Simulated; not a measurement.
# Band gap of HfS2 (1T monolayer) from density functionals to GW

Aim: the gap of HfS2 (1T monolayer) at several levels of theory on one structure, with the time that each takes.

Calculated with an electronic-structure code; density functionals, hybrids and G0W0, plane waves, PAW.

Report form: the programs' logs are mostly left out.

## Step 1: The starting structure

The cell holds 3 atoms: 1 Hf and 2 S. Its edges and angles: a = 3.622 Å, b = 3.622 Å, c = 29.000 Å, α = 90.0°, β = 90.0°, γ = 120.0°. Vacuum lies along c.

The structure was relaxed with PBE-D3(BJ). At the settings of the band run the largest force is still 0.07 eV/Å. The runs that relaxed it are not among those shown. Spin-orbit coupling is left out unless a step names it. The Coulomb interaction is cut off across the vacuum.

The logs state that the PAW files were generated under PBE.

## Step 2: PBE on the 6×6×1 mesh

Levels along a band path and on the mesh show where this functional puts the band edges.

This step: DFT, PBE, plane waves, PAW; PAW set soft_1.

input.yaml

```yaml
crystal:
  lattice:
    - [3.6221838344, 0.0, 0.0]
    - [-1.8110919172, 3.1369032178, 0.0]
    - [0.0, 0.0, 29.0]
  atoms:
    - { symbol: Hf, position: [0.0, 0.0, 0.5] }
    - { symbol: S, position: [0.3333333333, 0.6666666667, 0.5501038486] }
    - { symbol: S, position: [0.6666666667, 0.3333333333, 0.4498961514] }
  periodic: [true, true, false]
kpoints:
  mp_grid: { grid: [6, 6, 1] }
  band_path:
    path:
      - [0, 0, 0]
      - [0.5, 0, 0]
      - [0.3333333333333, 0.3333333333333, 0]
      - [0, 0, 0]
    npoints: 10
hamiltonian:
  xc: pbe
  pseudopotentials: { kind: paw, paw: { folder: soft_1 } }
scf:
  occupations: { method: fermi_dirac, width: 0.02 }
  n_extra_bands: 5
output:
  eigenvalues: true
  forces: true
  stress: true
  write_density: true
  write_potential: true
  elf: true
  volumetric_format: npy
```

The run is started by

```bash
$ dft run input.yaml --threads 3 --pin off --max-ram 92160MiB --backend cuda --events-out ev --progress --plain --runs-dir out --devices 1 --max-vram 13GiB
```

Wall time 4.2 s (1 × NVIDIA H100 80GB HBM3 (shared by 6 runs) with 3 threads of AMD EPYC 7R13 (Zen 3), shared host); peak memory 1 GiB.

This step gave:

```yaml
filled_bands: 19
gap: 1.219 eV
valence_top_at: Γ
conduction_bottom_at: M
least_direct_gap: 2.051 eV
cell_height: 29.00 Å
thickness_between_outer_atoms: 2.906 Å
ionisation_potential_top_face: 6.341 eV
electron_affinity_top_face: 5.122 eV
```

Over mesh and path the gap is 1.219 eV, from k = Γ to k = (0.500, 0.000, 0.000). The least direct gap found is 2.051 eV, at k = Γ. The program's warnings for this run: xc potential rough in thin density.

## Step 3: PBE+SOC on the 6×6×1 mesh

This run has two-component orbitals with spin-orbit coupling.

This step: DFT, PBE with spin-orbit coupling, plane waves, PAW; PAW set soft_1.

input.yaml

```yaml
crystal:
  lattice:
    - [3.6221838344, 0.0, 0.0]
    - [-1.8110919172, 3.1369032178, 0.0]
    - [0.0, 0.0, 29.0]
  atoms:
    - { symbol: Hf, position: [0.0, 0.0, 0.5] }
    - { symbol: S, position: [0.3333333333, 0.6666666667, 0.5501038486] }
    - { symbol: S, position: [0.6666666667, 0.3333333333, 0.4498961514] }
  periodic: [true, true, false]
kpoints:
  mp_grid: { grid: [6, 6, 1] }
  band_path:
    path: [[0.0, 0.0, 0.0], [0.5, 0.0, 0.0], [0.3333333333, 0.3333333333, 0.0]]
    npoints: 1
hamiltonian:
  xc: pbe
  pseudopotentials: { kind: paw_fr, paw: { folder: soft_1 } }
scf:
  occupations: { method: fermi_dirac, width: 0.02 }
  n_extra_bands: 10
magnetization:
  noncollinear: true
  spin_orbit: true
output:
  eigenvalues: true
  forces: true
  stress: true
```

The job ended after 6.6 s (1 × NVIDIA H100 80GB HBM3 (shared by 6 runs) with 3 threads; peak memory 1.1 GiB).

Numbers from this step:

| Property | Result |
| --- | --- |
| gap | 1.157 eV |
| valence top at | Γ |
| conduction bottom at | M |
| least direct gap | 1.960 eV |
| cell height | 29.00 Å |
| thickness between outer atoms | 2.906 Å |
| ionisation potential (top face) | 6.274 eV |
| electron affinity (top face) | 5.117 eV |

Over mesh and listed points the gap is 1.157 eV, from k = Γ to k = (0.500, 0.000, 0.000). The least direct gap found is 1.960 eV, at k = Γ. PBE+SOC against PBE: 1.157 − 1.219 = −0.062 eV, with the same mesh, set of files (read in its fully relativistic form for the spin-orbit run) and cutoff, and both edges at the same k points. The spin-orbit run sees mesh and listed points alone, so its gap is an upper bound: the coupling can move an edge off these points, and the change over the zone, its sign included where it is small, is not known.

## Step 4: HSE06 on the 6×6×1 mesh

HSE06 mixes in a quarter of exact exchange at short range.

This step: DFT, HSE06, plane waves, PAW; PAW set soft_1.

input.yaml, the sections that differ from step 3:

```yaml
hamiltonian:
  xc: hse06
  pseudopotentials: { kind: paw, paw: { folder: soft_1 } }
scf:
  occupations: { method: fixed }
  n_extra_bands: 5
output:
  eigenvalues: true
  write_density: true
  write_potential: true
  elf: true
  volumetric_format: npy
# crystal, kpoints: as in step 3
# magnetization: removed
```

It took 20 s on 1 × NVIDIA H100 80GB HBM3 (shared by 6 runs) with 3 threads; peak memory 1.2 GiB.

Numbers from this step:

```yaml
gap: 2.057 eV
valence_top_at: Γ
conduction_bottom_at: M
least_direct_gap: 3.014 eV
ionisation_potential_top_face: 6.992 eV
electron_affinity_top_face: 4.934 eV
exact_exchange_fraction: 0.25
```

Over mesh and listed points the gap is 2.057 eV, from k = Γ to k = (0.500, 0.000, 0.000). The least direct gap found is 3.014 eV, at k = Γ. HSE06 against PBE: 2.057 − 1.219 = +0.838 eV, with the same mesh, files and cutoff, and both edges at the same k points. The program's warnings for this run: xc potential rough in thin density.

## Step 5: G0W0@PBE, 6×6×1 mesh, 438 empty bands, screening to 70 eV, PAW set soft_1 files

G0W0 replaces the xc potential by a self-energy built once from the orbitals of the start. Levels are corrected in the window of bands that the input names, at points of the mesh.

This step: G0W0 on PBE, plane waves, PAW; PAW set soft_1.

input.yaml

```yaml
crystal:
  lattice:
    - [3.6221838344, 0.0, 0.0]
    - [-1.8110919172, 3.1369032178, 0.0]
    - [0.0, 0.0, 29.0]
  atoms:
    - { symbol: Hf, position: [0.0, 0.0, 0.5] }
    - { symbol: S, position: [0.3333333333, 0.6666666667, 0.5501038486] }
    - { symbol: S, position: [0.6666666667, 0.3333333333, 0.4498961514] }
  periodic: [true, true, false]
kpoints:
  mp_grid: { grid: [6, 6, 1] }
hamiltonian:
  xc: pbe
  pseudopotentials: { kind: paw, paw: { folder: soft_1 } }
scf:
  occupations: { method: fixed }
  convergence: { dr2_threshold: 1.0e-10 }
gw:
  n_empty_bands: 438
  ecut_chi: 70.0
  qp_bands: [v2, c2]
  qp_kpoints: band_edges
  screening: { model: contour_deformation }
```

Run time: 20 s. Hardware: 1 × NVIDIA H100 80GB HBM3 (shared by 6 runs) with 3 threads; peak memory 1.8 GiB; 28 s of CPU time.

This step gave:

```yaml
bands_summed: 457
plane_waves_in_the_screening_matrix: 477
g0w0_gap_over_the_corrected_points: 2.375 eV
k_of_the_valence_top: 0, 0, 0
k_of_the_conduction_bottom: 0, -0.5, 0
starting_gap_on_the_mesh: 1.219 eV
z_at_the_valence_top: 0.7286
z_at_the_conduction_bottom: 0.7386
least_direct_g0w0_gap_over_the_corrected_points: 3.317 eV
```

Over all 7 irreducible mesh points the G0W0 gap is 2.375 eV, from k = Γ to k = (0.000, -0.500, 0.000). The PBE gap of this run on the mesh is 1.219 eV. The two states that bound the G0W0 gap lie that far apart at the start, so the correction of the gap is 2.375 − 1.219 = +1.156 eV.

## Step 6: Gap and time by level

Each gap is the least one over the points named; times are wall times on shared hosts, not benchmarks. A G0W0 time includes the run's own self-consistent start. Runs with listed points see these and the mesh alone, so an edge that moves elsewhere is missed. Rows marked * are further runs, not shown as steps, whose inputs differ from the G0W0 step on the same start in the columns given; solver thresholds can differ too. Symmetry makes (0.500, 0.000, 0.000) and (0.000, -0.500, 0.000) one point.

```
    level   mesh       files, cutoff  bands summed, screening                         points  gap (eV)  valence top       conduction bottom  least direct gap (eV)   time
      PBE  6×6×1  soft_1 PAW, 420 eV                        -                  mesh and path     1.219            Γ   (0.500, 0.000, 0.000)                  2.051  4.2 s
  PBE+SOC  6×6×1  soft_1 PAW, 420 eV                        -         mesh and listed points     1.157            Γ   (0.500, 0.000, 0.000)                  1.960  6.6 s
    HSE06  6×6×1  soft_1 PAW, 420 eV                        -         mesh and listed points     2.057            Γ   (0.500, 0.000, 0.000)                  3.014   20 s
G0W0@PBE*  6×6×1  soft_1 PAW, 420 eV               194, 38 eV  all 7 irreducible mesh points     2.305            Γ  (0.000, -0.500, 0.000)                  3.270   12 s
 G0W0@PBE  6×6×1  soft_1 PAW, 420 eV               457, 70 eV  all 7 irreducible mesh points     2.375            Γ  (0.000, -0.500, 0.000)                  3.317   20 s
```

## Step 7: What came out

```json
{
  "PBE, over mesh and path": "1.219 eV",
  "PBE+SOC, over mesh and listed points": "1.157 eV",
  "HSE06, over mesh and listed points": "2.057 eV",
  "G0W0@PBE (457 bands, 6×6×1), over all 7 irreducible mesh points": "2.375 eV",
  "known limits": "finite bands, screening cutoff and k mesh; no spin-orbit coupling in G0W0; screening cutoff under 40 eV in some runs"
}
```

The rows run from 1.157 eV (PBE+SOC) to 2.375 eV (G0W0@PBE (457 bands, 6×6×1)). They differ in bands and screening cutoff of G0W0 and the points over which the gap was sought as well as in level, so only pairs that share these are like for like. PBE+SOC against PBE: 1.157 − 1.219 = −0.062 eV, with the same mesh, set of files (read in its fully relativistic form for the spin-orbit run) and cutoff, and both edges at the same k points. The spin-orbit run sees mesh and listed points alone, so its gap is an upper bound: the coupling can move an edge off these points, and the change over the zone, its sign included where it is small, is not known. HSE06 against PBE: 2.057 − 1.219 = +0.838 eV, with the same mesh, files and cutoff, and both edges at the same k points. G0W0@PBE (457 bands, 6×6×1) moves the gap of its own start on the mesh by 2.375 − 1.219 = +1.156 eV, between the same two levels. Both edges that PBE shows over mesh and path lie at k points where levels were corrected. Levels at other points were not corrected, so a lower G0W0 gap elsewhere in the zone is not ruled out. What spin-orbit coupling does to the G0W0 levels was not computed, so no sum with the G0W0 gap is formed. For G0W0@PBE: from 194 bands and 38 eV to 457 bands and 70 eV the gap moves by 2.375 − 2.305 = +0.070 eV; bands and screening cutoff rise together, so their parts are not told apart. Two runs can't test a law of convergence, so the limit is not known. The G0W0 runs are scalar-relativistic. No pair of G0W0 runs that differ in the mesh alone is shown (6×6×1 is a supercell whose nearest images lie 22 Å apart), so the error from the mesh is not known here. G0W0 is shown with one set of atomic data (soft_1 PAW), so the error from the files is not known here. A screening cutoff under 40 eV is crude: G0W0@PBE with 194 bands at 38 eV.

[Paths, hosts, dates, memory and timing lines, banners, echoed tables and standing remarks are left out of the program output.]

[Logs are printed without paths, hosts, clocks, repeated set-up lines and the standing remarks that a program may print on its own settings, such as how far it seeks lower states.]

[Runs of the session that timed out or met a known fault of the program may be left out.]

[Cells called generated may have been cut or substituted from an entry of the Crystallography Open Database or the Materials Project.]

[Hosts, paths, dates, database ids (printed as entryN), source tags and the programs' standing remarks are cut or masked in the printed files.]
